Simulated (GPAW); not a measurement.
Consider wurtzite (ZnO)1-x(CdO)x, x = 0.125.

```xyz
16
Lattice="6.6025 0.0000 0.0000 0.0000 5.7179 0.0000 0.0000 0.0000 5.2886" Properties=species:S:1:pos:R:3 pbc="T T T"
Zn    6.5974    0.0076    5.2803
O     6.5988    1.8964    0.6461
Zn    0.0004    1.8987    2.6346
O     6.5969    0.0313    3.2825
Zn    1.6031    2.8879    5.2856
O     1.6322    4.7760    0.6471
Zn    1.6018    4.7675    2.6398
O     1.5151    2.9313    3.3181
Zn    3.2968    5.6715    0.0004
O     3.2952    1.9080    0.4294
Cd    3.3033    1.9010    2.6589
O     3.2954    5.5333    3.3117
Zn    4.9873    2.8837    5.2884
O     4.9592    4.7745    0.6468
Zn    4.9881    4.7668    2.6396
O     5.0891    2.9329    3.3209
```

Absorber: atom 2, with 1 Zn at 1.99 Å and 3 Zn at 2.00 Å (tetrahedral). Method: GPAW, LDA, excited-electron core hole (neutral cell), 16-atom cell with 5.3 Å between holes, 4×4×4 k points, dipole transitions, Gaussian full width 0.9 eV up to 4 eV, rising linearly to 3.5 eV at 25 eV.

Q: Predict the near-edge structure at the O K edge.

Main maxima up to 24 eV above the zero (height): 6.8 eV (3.25), 9.8 eV (0.97) and 12.3 eV (0.97). A K edge sees empty p states on the absorber. The total-energy difference is 534.63 eV. One term is added: -8.83 eV, since the hole is spin-paired here and a spin-polarised one costs that much less in the free atom (computed apart). The photon energy is then 525.80 eV. The functional leaves an error in such absolute values: in the free atom LDA prices this hole 4.1 eV below PBE (computed apart), and PBE is itself good to a few eV.

The O K spectrum (energy from the bottom of the conduction band, which holds the excited electron; intensity scaled to a mean of 1 over the first 20 eV):

```tsv
E (eV)	isotropic	ε ∥ x	ε ∥ y	ε ∥ z
-2.0	0.00	0.00	0.00	0.00
-1.5	0.00	0.00	0.00	0.00
-1.0	0.00	0.00	0.00	0.00
-0.5	0.00	0.00	0.00	0.00
0.0	0.00	0.00	0.00	0.00
0.5	0.02	0.03	0.02	0.01
1.0	0.07	0.08	0.08	0.06
1.5	0.16	0.18	0.15	0.15
2.0	0.25	0.34	0.21	0.20
2.5	0.43	0.56	0.41	0.32
3.0	0.72	0.77	0.74	0.66
3.5	1.10	1.19	1.05	1.05
4.0	1.38	1.29	1.63	1.23
4.5	1.73	1.70	2.00	1.48
5.0	1.97	2.10	1.91	1.91
5.5	2.12	2.06	2.13	2.17
6.0	2.64	2.47	2.70	2.76
6.5	3.17	3.29	3.16	3.06
7.0	3.18	3.53	3.26	2.74
7.5	2.56	2.63	2.74	2.32
8.0	1.66	1.43	1.80	1.76
8.5	1.04	0.75	1.07	1.32
9.0	0.90	0.53	0.80	1.36
9.5	0.96	0.57	0.74	1.57
10.0	0.96	0.71	0.70	1.47
10.5	0.90	0.87	0.70	1.13
11.0	0.87	1.02	0.77	0.84
11.5	0.91	1.15	0.92	0.66
12.0	0.96	1.22	1.10	0.56
12.5	0.97	1.19	1.20	0.51
13.0	0.89	1.04	1.14	0.50
13.5	0.76	0.84	0.94	0.51
14.0	0.63	0.65	0.69	0.55
14.5	0.53	0.52	0.50	0.58
15.0	0.48	0.44	0.38	0.61
15.5	0.44	0.38	0.32	0.62
16.0	0.42	0.34	0.29	0.62
16.5	0.41	0.32	0.29	0.61
17.0	0.42	0.33	0.32	0.61
17.5	0.45	0.37	0.37	0.60
18.0	0.49	0.43	0.44	0.62
18.5	0.56	0.50	0.52	0.66
19.0	0.64	0.59	0.60	0.74
19.5	0.72	0.68	0.67	0.82
20.0	0.80	0.77	0.73	0.89
20.5	0.86	0.86	0.80	0.92
21.0	0.91	0.94	0.87	0.92
21.5	0.95	1.02	0.94	0.88
22.0	0.98	1.08	1.03	0.83
22.5	1.02	1.16	1.12	0.77
23.0	1.06	1.24	1.23	0.72
23.5	1.12	1.33	1.34	0.71
24.0	1.19	1.40	1.43	0.75
24.5	1.25	1.44	1.48	0.84
25.0	1.30	1.43	1.49	0.99
25.5	1.33	1.37	1.45	1.16
26.0	1.33	1.28	1.37	1.33
26.5	1.29	1.17	1.26	1.45
27.0	1.23	1.05	1.14	1.50
27.5	1.14	0.95	1.02	1.46
28.0	1.05	0.86	0.93	1.35
28.5	0.95	0.80	0.85	1.20
29.0	0.86	0.76	0.78	1.04
29.5	0.79	0.73	0.73	0.91
```

The holes are only 5.3 Å apart, so the shape is probably not converged with cell size; no larger cell was run here. The mesh is coarse (0.30 Å⁻¹ between points), so small maxima may be mesh ripples.

What the underlying runs cost (GPAW, LDA, Zn7CdO8, 16 atoms, cutoff 500 eV), all on 4 MPI ranks of Arm Neoverse V2, shared host:

| run | k-mesh | spectrum's k-mesh | empty bands | core hole | wall time |
| --- | --- | --- | --- | --- | --- |
| SCF | 3×4×4 | – | – | – | 76 s |
| core-level spectrum | 3×3×3 | 4×4×4 | 104 | XCH | 3.5 min |

[Banner, clock and machine lines of the logs are left out without a mark of their own.]

[Logs are printed without paths, hosts, clocks, repeated set-up lines and the standing remarks that a program may print on its own settings, such as how far it seeks lower states.]

[Hosts, paths, dates, database ids (printed as entryN), source tags and the programs' standing remarks are cut or masked in the printed files.]

[Lists of maxima count a maximum above −3 eV only where it reaches 4 % of the highest in the window and stands out from its surroundings by 2 % of it (1.5 % where it reaches 55 %); shoulders and weaker maxima are passed over, and of the rest the first, up to two pre-edge ones and the few strongest are named.]
